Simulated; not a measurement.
# W2N monolayer: energy less the reference against strain, fitted and tested on a withheld row

System: W2N monolayer, 1 N and 2 W in the cell. From the study “W2N monolayer under uniaxial strain along the armchair direction, normal to a, with the width clamped”.

Method: DFT PBE, scalar-relativistic, plane waves, PAW; PAW set soft_1. Settings shared by all rows: cutoff 420 eV. The width is clamped, so the contraction across the strain that a free sheet shows is left out. Spin-orbit coupling is left out, which can matter for the heavy elements here. The runs are without spin polarisation, although the cell has an odd electron count. The starting cell was built on a prototype and not taken from a measurement. Only the zone centre was solved, so an instability at another wavevector cannot show here.

Energies are extrapolated to zero smearing, and E0 is that at rest; the cell is clamped and the atoms are relaxed; all runs use 18×18×1 k points and Methfessel-Paxton smearing of 0.2 eV.

Computed values, one withheld:

| strain (%) | energy less the reference (meV/atom) |
| --- | --- |
| -3 | 17.19 |
| -2 | 7.27 |
| -1 | 1.77 |
| 0 | 0.00 |
| 1 | 1.62 |
| 2 | 6.13 |
| 3 | 12.89 |
| 4 | 21.14 |
| 5 | ? |

**Question.** Fit the rows given and predict the energy less the reference at strain = 5 %.

**Law.** Counted from rest, the energy starts with the square of the strain, and a cubic term holds the first anharmonic part. In symbols, E = c2 x² + c3 x³, x in %, with energy less the reference in meV/atom.

**Fit.** Least squares on 7 rows gives c2 = 1.6626 and c3 = -0.083561.

| strain (%) | computed | fit | computed − fit |
| --- | --- | --- | --- |
| -3 | 17.19 | 17.220 | -0.030 |
| -2 | 7.27 | 7.319 | -0.049 |
| -1 | 1.77 | 1.746 | 0.024 |
| 1 | 1.62 | 1.579 | 0.041 |
| 2 | 6.13 | 5.982 | 0.148 |
| 3 | 12.89 | 12.707 | 0.183 |
| 4 | 21.14 | 21.254 | -0.114 |

The cubic term is negative, so stretching costs less than compression of the same size.

**Prediction.** At strain = 5 % the law predicts 31.120 meV/atom. The computed value is 30.53 meV/atom, 0.590 below the prediction. The row lies beyond the fitted rows, so this is an extrapolation. The miss is 5.7 times the rms residual of the fit, 0.103.

So the prediction fails: the law follows the fitted rows but not this one.

Measured cost of this study's runs, whether or not they are used above (PBE, W2N, 3 atoms, cutoff 420 eV), all on 4 threads of Arm Neoverse V1, shared host:

| run | k-mesh | runs | wall time |
| --- | --- | --- | --- |
| cell relaxation | 9×9×1 | 1 | 13 s |
| cell relaxation | 18×18×1 | 2 | 16 to 17 s each |
| DFPT phonons | 18×18×1 | 9 | 91 s to 2.5 min each |
| relaxation of atoms | 18×18×1 | 8 | 23 to 37 s each |

[Hosts, paths, dates, database ids (printed as entryN), source tags and the programs' standing remarks are cut or masked in the printed files.]
